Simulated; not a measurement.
# AgCl/KF: band offsets and transmission through a thin layer, part 3 of 5

Wanted: offsets, T(E) and decay with thickness for AgCl/KF. The lead is AgCl rock salt(001) and the layer set into it KF rock salt(001), on a common net of side 3.833 Å (-3.4 % and +0.0 % against typed lattice constants near PBE's). Layer spacings come from each crystal relaxed along the normal on that net, and the joins take the mean spacing. The first steps treat the bulk crystals alone.

PBE DFT, plane waves, PAW files (the session's first sound run).

So far, slowest decay in the lead, at its filling level (Å⁻¹): step 6 (transmission through the layer, stack AgCl 7 / KF 1 …) 0.144.

## Step 7: Transmission through the layer, stack AgCl 7 / KF 2, barrier thickness 5.55 Å

Level of this step: PBE DFT, plane waves, PAW files; ballistic transmission by layer matching, the first crystal as both leads.

System of this step: AgCl (7) / KF (2). The cell holds 18 atoms: 7 Cl, 7 Ag, 2 F and 2 K. Its edges and angles: a = 3.833 Å, b = 3.833 Å, c = 26.292 Å, α = 85.8°, β = 85.8°, γ = 90.0°. Regions: 0: AgCl, 14 atoms (7 Cl and 7 Ag); 1: KF, 4 atoms (2 F and 2 K). The structure's axis is c.

A thicker layer on the same net, with the same lead.

Contents of input.yaml:

```yaml
crystal:
  lattice:
    - [3.833, 0.0, 0.0]
    - [0.0, 3.833, 0.0]
    - [1.9165, 1.9165, 26.1517004237]
  atoms:
    - { symbol: Cl, position: [0.0, 0.0, 0.0] }
    - { symbol: Ag, position: [0.5, 0.5, 0.0] }
    - { symbol: Cl, position: [0.4433738629, 0.4433738629, 0.1132522742] }
    - { symbol: Ag, position: [-0.0566261371, -0.0566261371, 0.1132522742] }
    - { symbol: Cl, position: [-0.1132522742, -0.1132522742, 0.2265045484] }
    - { symbol: Ag, position: [0.3867477258, 0.3867477258, 0.2265045484] }
    - { symbol: Cl, position: [0.3301215887, 0.3301215887, 0.3397568226] }
    - { symbol: Ag, position: [-0.1698784113, -0.1698784113, 0.3397568226] }
    - { symbol: Cl, position: [-0.2265045484, -0.2265045484, 0.4530090969] }
    - { symbol: Ag, position: [0.2734954516, 0.2734954516, 0.4530090969] }
    - { symbol: Cl, position: [0.2168693145, 0.2168693145, 0.5662613711] }
    - { symbol: Ag, position: [-0.2831306855, -0.2831306855, 0.5662613711] }
    - { symbol: Cl, position: [-0.3397568226, -0.3397568226, 0.6795136453] }
    - { symbol: Ag, position: [0.1602431774, 0.1602431774, 0.6795136453] }
    - { symbol: F, position: [0.1060258487, 0.1060258487, 0.7879483025] }
    - { symbol: K, position: [-0.3939741513, -0.3939741513, 0.7879483025] }
    - { symbol: F, position: [-0.4457826714, -0.4457826714, 0.8915653428] }
    - { symbol: K, position: [0.0542173286, 0.0542173286, 0.8915653428] }
kpoints:
  mp_grid: { grid: [6, 6, 1] }
scf:
  occupations: { method: fermi_dirac, width: 0.02585 }
  max_iter: 120
hamiltonian:
  xc: pbe
output:
  eigenvalues: true
  transmission:
    leads: [[6, 8]]
    kpoints: [[0.0, 0.0], [0.0, 0.5]]
    e_range: [-1.84, 2.36]
    de: 0.05
  write_potential: true
  write_density: true
  volumetric_format: npy
  elf: true
```

The run is started by

```bash
$ dft run input.yaml --threads 4 --pin off --max-ram 8192MiB --backend cpu --events-out ev --progress --plain --runs-dir out
```

Numbers of over 12 decimals in the logs are rounded to 6 here.

Output:

```text
Warning: crystal.symmetry: narrowed to the stabiliser of the k-point mesh — unitary ops 16 → 4; excluded 12 operations that carry a point of the 6×6×1 mesh (shift [0, 0, 0]) off the mesh (the run samples exactly the mesh kpoints.mp_grid names, as under crystal.symmetry.detect: false, and its converged state has the mesh's symmetry, not the crystal's; ε∞, the Born charges and the force constants of a linear response (`dielectric:` by the response, `phonons.method: dfpt`) are averaged over those of the crystal's operations that the state keeps within a tolerance, where `mesh_tensors`, `unaveraged_element` or `gamma_mean_max_change_ev_ang2` stands beside them; [rest of the remark cut]
[...]
Crystal: 18 atoms, lattice volume = 384.218 Å³
Basis set: ecut = 420 eV, 7531 PW (Γ)
Bands: 129, of which v1, the nominal top of the filled ones, is band 107 counted from 1 (106 counted from 0)
Symmetry: 4 space group operations
k-points: 13 of 36
[...]
SCF iter   1: F=—  HF=-65393.424999 eV  |F-HF|=—  |Δ(HF+E_count)|=         —  Δρ=8.09e-4  dr2=1.05e-2  ethr=1.77e-3  ⟨swp⟩=5.9  Hψ=5871  notcnv=0  defer=9
[...]
SCF iter   8: F=-65393.428860 eV  HF=-65393.428860 eV  |F-HF|=2.66e-8  |Δ(HF+E_count)|=   1.32e-7  Δρ=3.62e-6  dr2=8.69e-8  ethr=4.67e-11  ⟨swp⟩=7.6  Hψ=6956  notcnv=0
SCF 1 converged in 8 iterations: F = -65393.428860 eV  dr2 = 8.69e-8
[...]
transmission: 8 of 70 steps passed
transmission: 16 of 70 steps passed
[...]
transmission: 70 of 70 steps passed
SCF converged after 8 iterations
Free energy (F): -65393.428860 eV
[...]
Internal energy: -65393.428860 eV  (E = F + TS)
E sigma→0 (E₀):  -65393.428860 eV
Entropy (-TS):   -0.000000 eV (-0.000 meV/atom)
Fermi energy:    7.462600 eV
[...]
--- Band table (eV; the first three rows and the last of 13) ---
  k-point 0: bands = [... 103 lower, 5.2120, 5.2603, 5.2786, 5.3207, 7.8480, 8.2980, 8.7668, 9.2908, ... 18 higher]
  k-point 1: bands = [... 103 lower, 5.5798, 5.6502, 5.7714, 5.7990, 8.7049, 9.0043, 9.3751, 9.8424, ... 18 higher]
  k-point 2: bands = [... 103 lower, 6.5129, 6.5511, 6.5761, 6.5874, 10.2969, 10.3880, 10.5684, 10.8620, ... 18 higher]
  k-point 12: bands = [... 103 lower, 5.2079, 5.3060, 5.3680, 5.3913, 9.2189, 9.3033, 9.4349, 9.6984, ... 18 higher]
--- Transmission ---
  basis      : 137 plane waves across, 35 finite elements along
  points     : 2, as listed
[...]
channels       : 0.000000e0 a spin
[...]
slowest decay  : 0.1381 /Å at (0.0000, 0.0000)
  junction   : crystal 0 to crystal 0, 10.37 to 33.56 Å
    transmission   : 0.000000e0 a spin
[...]
```

Elapsed: 21 s, on 4 threads of Arm Neoverse V1, shared host; peak memory 1.4 GiB.

Numbers from this step:

```yaml
free_energy: -65393.4289 eV
fermi_energy: 7.463 eV
```

One spin. Transmission, mean over the listed wavevectors against energy, zero at the Fermi level:

```
energy (eV)  transmission, mean over the listed wavevectors
      -1.84                                          0.0422
      -1.69                                          0.0342
      -1.54                                          0.0272
      -1.39                                          0.0202
      -1.24                                          0.0128
      -1.14                                         0.00756
      -0.99                                               0
      -0.84                                               0
      -0.69                                               0
      -0.54                                               0
      -0.39                                               0
      -0.24                                               0
      -0.09                                               0
       0.01                                               0
       0.06                                               0
       0.21                                               0
       0.31                                         0.00325
       0.46                                         0.00954
       0.61                                          0.0143
       0.76                                          0.0179
       0.91                                          0.0203
       1.06                                          0.0216
       1.16                                          0.0219
       1.21                                          0.0219
       1.36                                          0.0208
       1.51                                          0.0183
       1.66                                          0.0137
       1.76                                         0.00785
       1.91                                         0.00531
       2.06                                         0.00391
       2.21                                         0.00200
       2.36                                               0
```

Electrostatic potential energy in the ca plane at fractional y = 0.054, with atoms of F and K within 0.2 Å of it. With pseudopotentials it is smooth inside the atoms' cores, unlike the true potential.

Values in eV, 6 rows by 16 columns, each cell a mean:
```
 11   9  10  11   9  10  11   4   7  12   9  12   0 -16   7 -10
 11   8  10  11   9  10  12  11  11  11  12  11  10   7  10   8
 11   9  10  11   9  10  11  10  11  11  11  11  11  11  11  11
 11   1   4  11   2   7  10  -1   6  12  12  12   9   8  11  11
 10  -2   1  10 -13  -2   7 -21  -7  11 -11  10  -2 -13   8   3
 11   7   8  11   1   5   8 -17  -6  11 -23   6 -11 -27   4 -16
```
Columns run along c (16.0 Å, from fractional 0.39 to 1.00 of the cell; values clipped at the 3rd and 97th percentile), rows up along a (3.8 Å). Atoms in or near the plane, at fractional coordinates: F at (0.79, 0.11), K at (0.89, 0.05).

Valence density in the ca plane at fractional y = 0.054, with atoms of F and K within 0.2 Å of it. It is the smooth field of the valence electrons, not physical close to the nuclei.

Ten steps, logarithmic in the rise over the least value, from '0' (0 e/Å³) to '9' (10 e/Å³), each cell a mean:
```
56421369986212355542112344310012222100012221
55321247874212355542112455310012332100011110
33210124442101244431002344310012332100011110
11000011211000122221001222210012222100011110
00000001110000011110001122210011222100012211
10000001110000011110001233210012343100123332
21100001110000011110001233210013554211235543
43210012221000112110001223210013554211245654
65421145653101233321001122210012343210135554
46421268985211345431001232210011222100123432
```
Columns run along c (16.0 Å, from fractional 0.00 to 0.61 of the cell), rows up along a (3.8 Å).

ELF in the ca plane at fractional y = 0.054, with atoms of F and K within 0.2 Å of it. It is the smooth field of the valence electrons, not physical close to the nuclei.

Ten even steps from '0' (0.00) to '9' (0.87), each cell a mean:
```
00244421000123321001222100268884028999922898
01478763000011100000111000024442004898511699
01478763100111000001111000000000000122100367
00234431000011000001111000000000000000000012
00011110001222210000110000000000000000000000
00112211013688741001121100012210000000000001
10123431016999983013454210267762004675200245
10123431027999994124676310489985028999711699
00012221016999984024676410588796049989932899
00111110003688862013555310488896049979932897
```
Columns run along c (16.0 Å, from fractional 0.39 to 1.00 of the cell), rows up along a (3.8 Å). Atoms in or near the plane, at fractional coordinates: F at (0.79, 0.11), K at (0.89, 0.05).

At the listed wavevectors the lead's channels close after -0.44 eV and open again at +0.26 eV (grid energies). At +0.46 eV, 0.2 eV over the upper of these grid energies, the mean transmission is 0.0095, and at -0.64 eV it is 0. In the worse lead the potential repeats within 0.6 meV, which the program lets pass.

## Step 8: T(E) of the stack, stack AgCl 7 / KF 3, barrier thickness 8.26 Å

System of this step: AgCl (7) / KF (3). The cell holds 20 atoms: 7 Cl, 7 Ag, 3 F and 3 K. Cell: a = 3.833 Å, b = 3.833 Å, c = 28.861 Å, α = 90.0°, β = 90.0°, γ = 90.0°. Regions: 0: AgCl, 14 atoms (7 Cl and 7 Ag); 1: KF, 6 atoms (3 F and 3 K). The structure's axis is c.

A thicker layer on the same net, with the same lead.

Contents of input.yaml:

```yaml
crystal:
  lattice:
    - [3.833, 0.0, 0.0]
    - [0.0, 3.833, 0.0]
    - [0.0, 0.0, 28.861462219]
  atoms:
    - { symbol: Cl, position: [0.0, 0.0, 0.0] }
    - { symbol: Ag, position: [0.5, 0.5, 0.0] }
    - { symbol: Cl, position: [0.5, 0.5, 0.1026191786] }
    - { symbol: Ag, position: [0.0, 0.0, 0.1026191786] }
    - { symbol: Cl, position: [0.0, 0.0, 0.2052383573] }
    - { symbol: Ag, position: [0.5, 0.5, 0.2052383573] }
    - { symbol: Cl, position: [0.5, 0.5, 0.3078575359] }
    - { symbol: Ag, position: [0.0, 0.0, 0.3078575359] }
    - { symbol: Cl, position: [0.0, 0.0, 0.4104767146] }
    - { symbol: Ag, position: [0.5, 0.5, 0.4104767146] }
    - { symbol: Cl, position: [0.5, 0.5, 0.5130958932] }
    - { symbol: Ag, position: [0.0, 0.0, 0.5130958932] }
    - { symbol: Cl, position: [0.0, 0.0, 0.6157150719] }
    - { symbol: Ag, position: [0.5, 0.5, 0.6157150719] }
    - { symbol: F, position: [0.5, 0.5, 0.7139689528] }
    - { symbol: K, position: [0.0, 0.0, 0.7139689528] }
    - { symbol: F, position: [0.0, 0.0, 0.8078575359] }
    - { symbol: K, position: [0.5, 0.5, 0.8078575359] }
    - { symbol: F, position: [0.5, 0.5, 0.9017461191] }
    - { symbol: K, position: [0.0, 0.0, 0.9017461191] }
kpoints:
  mp_grid: { grid: [6, 6, 1] }
scf:
  occupations: { method: fermi_dirac, width: 0.02585 }
  max_iter: 120
hamiltonian:
  xc: pbe
output:
  eigenvalues: true
  transmission:
    leads: [[6, 8]]
    kpoints: [[0.0, 0.0], [0.0, 0.5]]
    e_range: [-1.84, 2.36]
    de: 0.05
  write_potential: true
  write_density: true
  volumetric_format: npy
```

Output:

```text
[...]
Crystal: 20 atoms, lattice volume = 424.029 Å³
Basis set: ecut = 420 eV, 8305 PW (Γ)
Bands: 138, of which v1, the nominal top of the filled ones, is band 115 counted from 1 (114 counted from 0)
Symmetry: 16 space group operations
[...]
k-points: 10 of 36
[...]
k-point 9: bands = [... 111 lower, 4.8334, 4.9146, 4.9924, 5.0260, 8.8455, 8.9312, 9.0674, 9.3270, ... 19 higher]
--- Transmission ---
  basis      : 137 plane waves across, 38 finite elements along
  points     : 2, as listed
[...]
channels       : 0.000000e0 a spin
[...]
slowest decay  : 0.1368 /Å at (0.0000, 0.0000)
  junction   : crystal 0 to crystal 0, 10.37 to 36.27 Å
    transmission   : 0.000000e0 a spin
[...]
[key lines of the parts left out:]
SCF converged after 9 iterations
Free energy (F): -67742.231792 eV
Fermi energy:    7.094791 eV
```

Run time: 22 s. Hardware: 4 threads; peak memory 1.5 GiB.

One spin. The transmission, mean over the listed wavevectors by energy, zero at the Fermi level:

energy (eV), transmission, mean over the listed wavevectors and a bar:
```
    -1.84    0.00830 ##############################
    -1.74    0.00734 ###########################
    -1.59    0.00585 #####################
    -1.49    0.00479 #################
    -1.39    0.00370 #############
    -1.29    0.00263 ##########
    -1.14    0.00114 ####
    -1.04    0.00028 #
    -0.94    0.00000 
    -0.84    0.00000 
    -0.69    0.00000 
    -0.59    0.00000 
    -0.49    0.00000 
    -0.34    0.00000 
    -0.24    0.00000 
    -0.14    0.00000 
    -0.04    0.00000 
     0.01    0.00000 
     0.11    0.00000 
     0.21    0.00000 
     0.31    0.00028 #
     0.41    0.00066 ##
     0.56    0.00115 ####
     0.66    0.00144 #####
     0.76    0.00171 ######
     0.86    0.00195 #######
     1.01    0.00228 ########
     1.11    0.00248 #########
     1.21    0.00265 ##########
     1.36    0.00285 ##########
     1.46    0.00294 ###########
     1.56    0.00297 ###########
     1.66    0.00294 ###########
     1.81    0.00189 #######
     1.91    0.00132 #####
     2.01    0.00096 ###
     2.11    0.00066 ##
     2.26    0.00023 #
     2.36    0.00000
```

At the listed wavevectors the lead's channels close after -0.44 eV and open again at +0.26 eV (grid energies). At +0.46 eV, 0.2 eV over the upper of these grid energies, the mean transmission is 8.3e-4, and at -0.64 eV it is 0. In the worse lead the potential repeats within 0.7 meV, which the program lets pass.

## Step 9: T(E) of the stack, stack AgCl 7 / KF 4, barrier thickness 10.96 Å

System of this step: AgCl (7) / KF (4). The cell holds 22 atoms: 7 Cl, 7 Ag, 4 F and 4 K. Its edges and angles: a = 3.833 Å, b = 3.833 Å, c = 31.687 Å, α = 86.5°, β = 86.5°, γ = 90.0°. Regions: 0: AgCl, 14 atoms (7 Cl and 7 Ag); 1: KF, 8 atoms (4 F and 4 K). The structure's axis is c.

A thicker layer on the same net, with the same lead.

Contents of input.yaml:

```yaml
crystal:
  lattice:
    - [3.833, 0.0, 0.0]
    - [0.0, 3.833, 0.0]
    - [1.9165, 1.9165, 31.5712240144]
  atoms:
    - { symbol: Cl, position: [0.0, 0.0, 0.0] }
    - { symbol: Ag, position: [0.5, 0.5, 0.0] }
    - { symbol: Cl, position: [0.4530943186, 0.4530943186, 0.0938113627] }
    - { symbol: Ag, position: [-0.0469056814, -0.0469056814, 0.0938113627] }
    - { symbol: Cl, position: [-0.0938113627, -0.0938113627, 0.1876227254] }
    - { symbol: Ag, position: [0.4061886373, 0.4061886373, 0.1876227254] }
    - { symbol: Cl, position: [0.3592829559, 0.3592829559, 0.2814340882] }
    - { symbol: Ag, position: [-0.1407170441, -0.1407170441, 0.2814340882] }
    - { symbol: Cl, position: [-0.1876227254, -0.1876227254, 0.3752454509] }
    - { symbol: Ag, position: [0.3123772746, 0.3123772746, 0.3752454509] }
    - { symbol: Cl, position: [0.2654715932, 0.2654715932, 0.4690568136] }
    - { symbol: Ag, position: [-0.2345284068, -0.2345284068, 0.4690568136] }
    - { symbol: Cl, position: [-0.2814340882, -0.2814340882, 0.5628681763] }
    - { symbol: Ag, position: [0.2185659118, 0.2185659118, 0.5628681763] }
    - { symbol: F, position: [0.1736555423, 0.1736555423, 0.6526889153] }
    - { symbol: K, position: [-0.3263444577, -0.3263444577, 0.6526889153] }
    - { symbol: F, position: [-0.3692595153, -0.3692595153, 0.7385190305] }
    - { symbol: K, position: [0.1307404847, 0.1307404847, 0.7385190305] }
    - { symbol: F, position: [0.0878254271, 0.0878254271, 0.8243491458] }
    - { symbol: K, position: [-0.4121745729, -0.4121745729, 0.8243491458] }
    - { symbol: F, position: [-0.4550896305, -0.4550896305, 0.910179261] }
    - { symbol: K, position: [0.0449103695, 0.0449103695, 0.910179261] }
kpoints:
  mp_grid: { grid: [6, 6, 1] }
scf:
  occupations: { method: fermi_dirac, width: 0.02585 }
  max_iter: 120
hamiltonian:
  xc: pbe
output:
  eigenvalues: true
  transmission:
    leads: [[6, 8]]
    kpoints: [[0.0, 0.0], [0.0, 0.5]]
    e_range: [-1.84, 2.36]
    de: 0.05
  write_potential: true
  write_density: true
  volumetric_format: npy
```

Output:

```text
[...]
Crystal: 22 atoms, lattice volume = 463.841 Å³
Basis set: ecut = 420 eV, 9069 PW (Γ)
Bands: 148, of which v1, the nominal top of the filled ones, is band 123 counted from 1 (122 counted from 0)
Symmetry: 4 space group operations
k-points: 13 of 36
[...]
k-point 12: bands = [... 119 lower, 4.5205, 4.6300, 4.6861, 4.7111, 8.5393, 8.6235, 8.7554, 9.0185, ... 21 higher]
--- Transmission ---
  basis      : 137 plane waves across, 42 finite elements along
  points     : 2, as listed
[...]
channels       : 0.000000e0 a spin
[...]
slowest decay  : 0.1366 /Å at (0.0000, 0.0000)
  junction   : crystal 0 to crystal 0, 10.37 to 38.98 Å
    transmission   : 0.000000e0 a spin
[...]
[key lines of the parts left out:]
SCF converged after 9 iterations
Free energy (F): -70091.034913 eV
Fermi energy:    6.788127 eV
```

It took 29 s on 4 threads; peak memory 1.8 GiB.

One spin. The transmission, mean over the listed wavevectors by energy, zero at the Fermi level:

energy (eV), transmission, mean over the listed wavevectors and a bar:
```
   -1.790    0.00037 ##############################
   -1.590    0.00019 ################
   -1.390    0.00010 ########
   -1.190    0.00004 ###
   -0.990    0.00000 
   -0.790    0.00000 
   -0.590    0.00000 
   -0.390    0.00000 
   -0.190    0.00000 
    0.010    0.00000 
    0.210    0.00000 
    0.410    0.00005 ####
    0.610    0.00009 #######
    0.810    0.00013 ##########
    1.010    0.00016 #############
    1.210    0.00018 ###############
    1.410    0.00020 ################
    1.510    0.00020 ################
    1.610    0.00019 ################
    1.810    0.00010 ########
    2.010    0.00007 #####
    2.210    0.00003 ###
```

At the listed wavevectors the lead's channels close after -0.44 eV and open again at +0.26 eV (grid energies). At +0.46 eV, 0.2 eV over the upper of these grid energies, the mean transmission is 5.8e-5, and at -0.64 eV it is 0. In the worse lead the potential repeats within 0.6 meV, which the program lets pass.

[end of part 3 of 5]

[Logs are printed without paths, hosts, clocks, repeated set-up lines and the standing remarks that a program may print on its own settings, such as how far it seeks lower states.]

[Hosts, paths, dates, database ids (printed as entryN), source tags and the programs' standing remarks are cut or masked in the printed files.]
